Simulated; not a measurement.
## Generalised stacking fault on (110) of a LiCl-LiBr solid solution (56 atoms): a reference run and its variants

The cell holds 56 atoms: 28 Li, 10 Br and 18 Cl. Cell: a = 7.448 Å, b = 5.266 Å, c = 26.450 Å, α = 90.0°, β = 83.3°, γ = 90.0°. It derives from LiCl and LiBr. Rock-salt LiCl lattice (a = 5.2663 Å, the value set for the mixture), cell with z along [110], 2 x 1 x 7 periods; the third cell vector is tilted by 0.833 of 1/2[1-10] and lengthened by 0.2 Å, so the cell holds one fault; displaced by a Gaussian of 0.01 Å; 10 of 28 Cl sites given to Br at random (lattice constant by Vegard's rule between LiCl and LiBr).

Geometry: as in the input.

Reference run: Kohn-Sham DFT, PBE, PAW (set soft_2), plane waves, cutoff 420 eV, k-mesh 2×3×1, gaussian smearing of 0.05 eV.

| Item | Value |
| --- | --- |
| r.m.s. force component | 0.1168 eV/Å |
| pressure | 0.4992 GPa |
| gap (highest filled to lowest empty level) | 5.462 eV |
| SCF cycles | 6 |
| time | 1.9 min on 4 threads of Arm Neoverse V2, shared host |

Variants, in no order:
A. dispersion D4
B. Γ point alone
C. cutoff 350 eV
D. k-mesh 3×4×2

Q: Order the variants from the smallest to the largest r.m.s. change of the forces.

C, D, A, B.

```
         variant  Δ force, r.m.s. (meV/Å)  share of r.m.s. force (%)
C. cutoff 350 eV                    0.091                     0.0783
 D. k-mesh 3×4×2                    0.193                      0.166
A. dispersion D4                     1.63                       1.40
B. Γ point alone                     23.6                       20.2
```

The cell is under 6 Å thick along one periodic direction, so every atom has periodic images of itself close by, which move with it.

[Logs are printed without paths, hosts, clocks, repeated set-up lines and the standing remarks that a program may print on its own settings, such as how far it seeks lower states.]

[Hosts, paths, dates, database ids (printed as entryN), source tags and the programs' standing remarks are cut or masked in the printed files.]
